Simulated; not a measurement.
# From PBE to G0W0: MoSSe/MoSSe/MoSSe (multilayer of trigonal-prismatic sheets)

Wanted: the gap of MoSSe/MoSSe/MoSSe (multilayer of trigonal-prismatic sheets) with a many-body correction, and the time that it takes.

Program: an electronic-structure code. Level of theory: PBE, then G0W0 on it, plane waves, PAW. Results are calculated unless marked as measured.

## Step 1: The structure

The cell holds 9 atoms: 3 Mo, 3 S and 3 Se. Cell: a = 3.213 Å, b = 3.213 Å, c = 54.500 Å, α = 90.0°, β = 90.0°, γ = 120.0°. Regions: layer 1 (MoSSe), 3 atoms (1 Mo, 1 S and 1 Se); layer 2 (MoSSe), 3 atoms (1 Mo, 1 S and 1 Se); layer 3 (MoSSe), 3 atoms (1 Mo, 1 S and 1 Se). Vacuum lies along c.

The structure was relaxed with PBE-D3(BJ). The runs that relaxed it are not among those shown. The Coulomb interaction is cut off across the vacuum.

## Step 2: Bands along the symmetry lines

Levels along a band path and on the mesh show where this functional puts the band edges.

This step: DFT, PBE, plane waves, PAW; PAW set soft_1.

Contents of input.yaml:

```yaml
crystal:
  lattice:
    - [3.2134993904, 0.0, 0.0]
    - [-1.6067496952, 2.7829721071, 0.0]
    - [0.0, 0.0, 54.5]
  atoms:
    - { symbol: Mo, position: [0.3333333333, 0.6666666667, 0.3876923485] }
    - { symbol: S, position: [0.6666666667, 0.3333333333, 0.4158205254] }
    - { symbol: Se, position: [0.6666666667, 0.3333333333, 0.3563250647] }
    - { symbol: Mo, position: [0.6666666667, 0.3333333333, 0.5017292267] }
    - { symbol: S, position: [0.3333333333, 0.6666666667, 0.529844527] }
    - { symbol: Se, position: [0.3333333333, 0.6666666667, 0.4703934954] }
    - { symbol: Mo, position: [0.3333333333, 0.6666666667, 0.6155233242] }
    - { symbol: S, position: [0.6666666667, 0.3333333333, 0.6436749353] }
    - { symbol: Se, position: [0.6666666667, 0.3333333333, 0.5841645917] }
  periodic: [true, true, false]
kpoints:
  mp_grid: { grid: [9, 9, 1] }
  band_path:
    path:
      - [0, 0, 0]
      - [0.5, 0, 0]
      - [0.3333333333333, 0.3333333333333, 0]
      - [0, 0, 0]
    npoints: 10
hamiltonian:
  xc: pbe
  pseudopotentials: { kind: paw, paw: { folder: soft_1 } }
scf:
  occupations: { method: fermi_dirac, width: 0.02 }
  n_extra_bands: 7
output:
  eigenvalues: true
  write_density: true
  write_potential: true
  elf: true
  volumetric_format: npy
```

Run with:

```
$ dft run input.yaml --threads 2 --pin off --max-ram 73728MiB --backend cuda --events-out ev --progress --plain --runs-dir out --devices 1 --max-vram 13GiB
```

Numbers of over 12 decimals in the logs are rounded to 6 here.

What it wrote:

```text
scf.n_extra_bands = 7 over 54 filled bands (N_el = 108.0): the run solves 61 bands
GPUs: using 1 of 1 available (devices: 1).
Engine: dft, x86_64-unknown-linux-gnu
Pseudopotentials: kind: paw
Pseudopotential: Mo, paw, valence charge 14, recommended cutoff 420 eV (normal), soft_1/Mo.paw
Pseudopotential: S, paw, valence charge 6, recommended cutoff 420 eV (normal), soft_1/S.paw
Pseudopotential: Se, paw, valence charge 16, recommended cutoff 420 eV (normal), soft_1/Se.paw
Functional definition: PBE
  parameter kappa = 0.804
  parameter beta = 0.066725
  exchange = pbe_x(kappa = kappa, mu = beta*pi^2/3)
  correlation = pbe_c(beta = beta)
device memory: the entry about to start is reckoned to put 4.6 GiB on a device that reports 41.4 GiB free (of which the cap on the GPU budget leaves the run 13.0 GiB)
GPU FFT provider: cuFFT
GPU libraries: cuBLAS 13.8.2, cuFFT 12.4.0, cuSOLVER 12.3.4
Crystal: 9 atoms, lattice volume = 487.398 Å³
Basis set: ecut = 420 eV, 9663 PW (Γ)
Bands: 61, of which v1, the nominal top of the filled ones, is band 54 counted from 1 (53 counted from 0)
Symmetry: 6 space group operations
Space group: P3m1 (ITA 156), of the structure as read, at distance tolerance 7.9e-5 Å
k-points: 12 of 81 (time reversal used)
Non-local potential: Mo, projectors of the file, l = 0: 3, l = 1: 2, l = 2: 2, l = 3: 1
Non-local potential: S, projectors of the file, l = 0: 2, l = 1: 2, l = 2: 1
Non-local potential: Se, projectors of the file, l = 0: 2, l = 1: 2, l = 2: 3, l = 3: 1
PAW form: soft (Blöchl's): semilocal exchange-correlation on the pseudo side does not see the compensation charge
PAW one-centre angular grid: Mo, 590 points (default); XC on 64 Gauss nodes
PAW one-centre angular grid: S, 110 points (default); XC on 64 Gauss nodes
PAW one-centre angular grid: Se, 590 points (default); XC on 64 Gauss nodes
Initial density: superposition of atomic densities (neutral atoms: chi_scale 0, normalization atom)
Initial wavefunctions: pseudopotential atomic-orbital guess
GPU buffer pool allocated for 216000 grid points (all kernels)
GPU transforms: local potential and band sums: pruned to the plane-wave sphere, on 24×24×375
Functional: x = pbe(κ = 0.804, μ = 0.219515), c = pbe(β = 0.066725)
SCF iter   1: F=—  HF=-33992.076850 eV  |F-HF|=—  |Δ(HF+E_count)|=         —  Δρ=4.63e-2  dr2=1.63e1  ethr=3.10e-3  ⟨swp⟩=11.8  Hψ=4250  notcnv=0
preconditioner: auto → Resta (q_TF=auto, 2.122 Å⁻¹)  ε∞=3.3  [insulator: Δε(μ)=1.010 eV  Ē_g=8.197 eV  σ=0.020 eV  W_gap=1.00  n_scr=36 (ndim 8)  ℏωp=12.4 eV  f_vac=0.646  D(μ)=0.00/eV (n_scr^D=0)  ε∞_Penn≈3.3  vacuum switching on, ρ_ref=4.9e-3 e/Å³]
SCF iter   2: F=—  HF=-33989.954328 eV  |F-HF|=—  |Δ(HF+E_count)|=    2.12e0  Δρ=2.83e-2  dr2=3.97e1  ethr=3.10e-3  ⟨swp⟩=4.6  Hψ=2029  notcnv=0  defer=29  recentre
preconditioner: auto → LDOS  [insulator: Δε(μ)=0.058 eV  Ē_g=6.952 eV  σ=0.020 eV  W_gap=0.51  n_scr=36 (ndim 8)  ℏωp=12.4 eV  f_vac=0.647  D(μ)=7.79/eV (n_scr^D=28)  ε∞_Penn≈4.2  β→1.0]
SCF iter   3: F=—  HF=-33989.011734 eV  |F-HF|=—  |Δ(HF+E_count)|=   9.43e-1  Δρ=2.04e-2  dr2=3.19e0  ethr=3.10e-3  ⟨swp⟩=4.8  Hψ=1819  notcnv=0  defer=17
SCF iter   4: F=—  HF=-33988.544376 eV  |F-HF|=—  |Δ(HF+E_count)|=   4.67e-1  Δρ=4.42e-3  dr2=9.26e-1  ethr=2.96e-3  ⟨swp⟩=4.0  Hψ=1336  notcnv=0  defer=21
SCF iter   5: F=—  HF=-33988.602209 eV  |F-HF|=—  |Δ(HF+E_count)|=   5.78e-2  Δρ=5.06e-3  dr2=1.73e0  ethr=8.58e-4  ⟨swp⟩=5.4  Hψ=1665  notcnv=0  defer=22
SCF iter   6: F=—  HF=-33988.457482 eV  |F-HF|=—  |Δ(HF+E_count)|=   1.45e-1  Δρ=1.65e-3  dr2=9.53e-2  ethr=8.58e-4  ⟨swp⟩=4.2  Hψ=1198  notcnv=0  defer=21
SCF iter   7: F=—  HF=-33988.455381 eV  |F-HF|=—  |Δ(HF+E_count)|=   2.10e-3  Δρ=7.39e-4  dr2=2.44e-2  ethr=8.82e-5  ⟨swp⟩=3.9  Hψ=1296  notcnv=0  defer=19
SCF iter   8: F=—  HF=-33988.455365 eV  |F-HF|=—  |Δ(HF+E_count)|=   1.53e-5  Δρ=3.43e-4  dr2=9.65e-3  ethr=2.26e-5  ⟨swp⟩=3.2  Hψ=1117  notcnv=0  defer=19
SCF iter   9: F=—  HF=-33988.455259 eV  |F-HF|=—  |Δ(HF+E_count)|=   1.07e-4  Δρ=2.37e-4  dr2=7.81e-3  ethr=8.94e-6  ⟨swp⟩=1.7  Hψ=842  notcnv=0  defer=19
SCF iter  10: F=—  HF=-33988.454594 eV  |F-HF|=—  |Δ(HF+E_count)|=   6.65e-4  Δρ=2.17e-4  dr2=2.52e-3  ethr=7.23e-6  ⟨swp⟩=4.1  Hψ=1010  notcnv=0  defer=19
SCF iter  11: F=—  HF=-33988.454038 eV  |F-HF|=—  |Δ(HF+E_count)|=   5.56e-4  Δρ=2.05e-4  dr2=1.05e-3  ethr=2.33e-6  ⟨swp⟩=3.7  Hψ=1173  notcnv=0  defer=17
SCF iter  12: F=—  HF=-33988.454010 eV  |F-HF|=—  |Δ(HF+E_count)|=   2.77e-5  Δρ=1.02e-4  dr2=1.13e-4  ethr=9.71e-7  ⟨swp⟩=2.8  Hψ=1127  notcnv=0  defer=17
SCF iter  13: F=—  HF=-33988.454000 eV  |F-HF|=—  |Δ(HF+E_count)|=   1.04e-5  Δρ=4.46e-5  dr2=3.30e-5  ethr=1.04e-7  ⟨swp⟩=3.2  Hψ=1272  notcnv=0  defer=17
SCF iter  14: F=—  HF=-33988.454187 eV  |F-HF|=—  |Δ(HF+E_count)|=   1.87e-4  Δρ=2.40e-5  dr2=6.26e-6  ethr=3.06e-8  ⟨swp⟩=3.0  Hψ=1163  notcnv=0  defer=17
SCF iter  15: F=—  HF=-33988.454188 eV  |F-HF|=—  |Δ(HF+E_count)|=   9.52e-7  Δρ=1.18e-5  dr2=1.50e-6  ethr=5.80e-9  ⟨swp⟩=3.2  Hψ=1339  notcnv=0  defer=17
SCF iter  16: F=—  HF=-33988.454188 eV  |F-HF|=—  |Δ(HF+E_count)|=   2.78e-8  Δρ=4.39e-6  dr2=1.37e-7  ethr=1.39e-9  ⟨swp⟩=3.2  Hψ=1159  notcnv=0  defer=17
SCF iter  17: F=-33988.454188 eV  HF=-33988.454188 eV  |F-HF|=2.76e-9  |Δ(HF+E_count)|=   5.95e-8  Δρ=1.82e-6  dr2=3.71e-8  ethr=9.26e-11  ⟨swp⟩=17.0  Hψ=2926  notcnv=0
SCF 1 converged in 17 iterations: F = -33988.454188 eV  dr2 = 3.71e-8
  greatest PAW one-centre occupation: 1.000 electrons in one spin orbital (limit 2), on the Se atom at site 5 (counted from 0), in its partial waves of l = 2
device memory: the entry about to start is reckoned to put 3.2 GiB on a device that reports 40.9 GiB free (of which the cap on the GPU budget leaves the run 12.9 GiB)
NSCF: frozen V_eff on 31 k-points
WARN: The output density's exchange-correlation potential varies sharply where the density is thin. Do not read a vacuum level from v_tot or v_xc, or from such a field of the output density. On a cell that repeats whose density bears no net charge and no dipole along the vacuum's axis use v_es (v_loc + v_h of the components); under efield.dipole_correction with no amplitude use v_es + v_field, which holds any externa [...]
SCF converged after 17 iterations
Free energy (F): -33988.454188 eV
Harris-Foulkes:  -33988.454188 eV  (|F-HF|=2.76e-9)
Internal energy: -33988.454159 eV  (E = F + TS)
E sigma→0 (E₀):  -33988.454174 eV
Entropy (-TS):   -0.000029 eV (-0.003 meV/atom)
Fermi energy:    -4.705204 eV
--- Per-component energies (eV) ---
  E_band       = -3291.939140
  E_kinetic    = 1920.097389
  E_local      = -908958.234300  (includes V_loc(G=0)·N_el)
  E_nonlocal   = -514.734860
  E_hartree    = 453257.072352
  E_xc         = -1053.424642
  E_vxc        = -1182.220148  (∫ρ·V_xc dr)
  E_paw        = -17850.558190  (= ΣΔE_a)
  E_vpaw       = -1070.926332  (= ΣTr[D̂ρ^β])
  E_aug_tail   = -0.000961  (compensation charges beyond the density's cutoff)
  E_ewald      = 439211.329053
  E_smearing   = -0.000029  (= −TS)
  E_closure    = 0.000000  (closes the sum)
  Σ components = -33988.454188   (vs F -33988.454188, Δ=0.00e0)
--- Band table (eV; the first three rows and the last of 12) ---
  k-point 0: bands = [... 50 lower, -6.1245, -5.8159, -5.3688, -4.8158, -3.3918, -3.3918, -3.0334, -3.0334, ... 3 higher]
  k-point 1: bands = [... 50 lower, -6.2560, -5.8791, -5.4349, -5.0409, -3.7102, -3.5093, -3.3658, -3.0296, ... 3 higher]
  k-point 2: bands = [... 50 lower, -6.4572, -6.3764, -6.0368, -5.5391, -4.2983, -3.7846, -3.6971, -3.2417, ... 3 higher]
  k-point 11: bands = [... 50 lower, -7.1185, -6.2670, -5.6507, -4.9961, -4.5741, -3.9477, -3.5958, -3.3003, ... 3 higher]
```

Elapsed: 8.8 s, on 1 × NVIDIA H100 80GB HBM3 (shared by 6 runs) with 2 threads of AMD EPYC 7R13 (Zen 3), shared host; peak memory 1.2 GiB; 11 s of CPU time.

Numbers from this step:

```
filled bands                    : 54
gap                             : 0.2311 eV
valence top at                  : Γ
conduction bottom at            : k = (0.167, 0.167, 0.000)
least direct gap                : 0.4220 eV
cell height                     : 54.5 Å
thickness between outer atoms   : 15.66 Å
ionisation potential (top face) : 5.833 eV
electron affinity (top face)    : 5.602 eV
```

Over mesh and path the gap is 0.231 eV, from k = Γ to k = (0.167, 0.167, 0.000). The least direct gap found is 0.422 eV, at k = (0.333, 0.333, 0.000). The program's warnings for this run: xc potential rough in thin density.

The electronic bands at the labelled points (eV, zero at the top of the highest nominally filled band):

```csv
point,band 51,band 52,band 53,band 54,band 55,band 56,band 57,band 58
Γ,-1.31,-1.00,-0.55,0.00,1.42,1.42,1.78,1.78
halfway,-1.68,-1.55,-1.39,-0.86,0.49,0.93,1.13,1.56
M,-1.52,-1.49,-0.85,-0.82,0.75,1.14,1.38,1.79
halfway,-2.09,-1.68,-1.06,-0.41,0.63,1.23,1.45,1.73
K,-2.30,-1.45,-0.83,-0.18,0.24,0.87,1.22,1.52
halfway,-1.93,-1.42,-1.34,-0.77,0.23,0.81,0.93,1.31
Γ,-1.31,-1.00,-0.55,0.00,1.42,1.42,1.78,1.78
```

ELF in the ca plane at fractional y = 0.333, with atoms of S and Se and Mo within 0.2 Å of it. It is the smooth field of the valence electrons, not physical close to the nuclei.

Ten even steps from '0' (0.00) to '9' (0.92), each cell a mean:
```
00000000013688877752126888971024554245423553
00000000125899744763247635994001222477752221
00000000136899622663247302996000122575663110
00000000025899855763247746994001232477752221
00000000012578877752225888861024564335424554
00000000000123455422322454310257776422246777
00000000000000122212421121000378777533357888
00000000000134556422222465410257776422246777
```
Columns run along c (16.0 Å, from fractional 0.25 to 0.55 of the cell), rows up along a (3.2 Å). Atoms in or near the plane, at fractional coordinates: S at (0.42, 0.67), Se at (0.36, 0.67), Mo at (0.50, 0.67).

Electrostatic potential energy in the ca plane at fractional y = 0.333, with atoms of S and Se and Mo within 0.2 Å of it. With pseudopotentials it is smooth inside the atoms' cores, unlike the true potential.

Ten even steps from '0' (-51 eV) to '9' (-1 eV), each cell a mean:
```
99999999999999999975567888875478999999885224
99999999999999999757866898730027999999861000
99999999999999999769975899711216999999850000
99999999999999999857756888841127999999861000
99999999999999999976568888876579999998885335
99999999999999999998888766788999999877888888
99999999999999999999998655789999999876789999
99999999999999999998888766788999999987888888
```
Columns run along c (16.0 Å, from fractional 0.23 to 0.52 of the cell; values clipped at the 3rd and 97th percentile), rows up along a (3.2 Å). Atoms in or near the plane, at fractional coordinates: S at (0.42, 0.67), Se at (0.36, 0.67), Mo at (0.50, 0.67).

(Part 1 of 2 ends here.)

[Paths, hosts, dates, memory and timing lines, banners, echoed tables and standing remarks are left out of the program output.]

[Logs are printed without paths, hosts, clocks, repeated set-up lines and the standing remarks that a program may print on its own settings, such as how far it seeks lower states.]

[Runs of the session that timed out or met a known fault of the program may be left out.]

[Cells called generated may have been cut or substituted from an entry of the Crystallography Open Database or the Materials Project.]

[Hosts, paths, dates, database ids (printed as entryN), source tags and the programs' standing remarks are cut or masked in the printed files.]
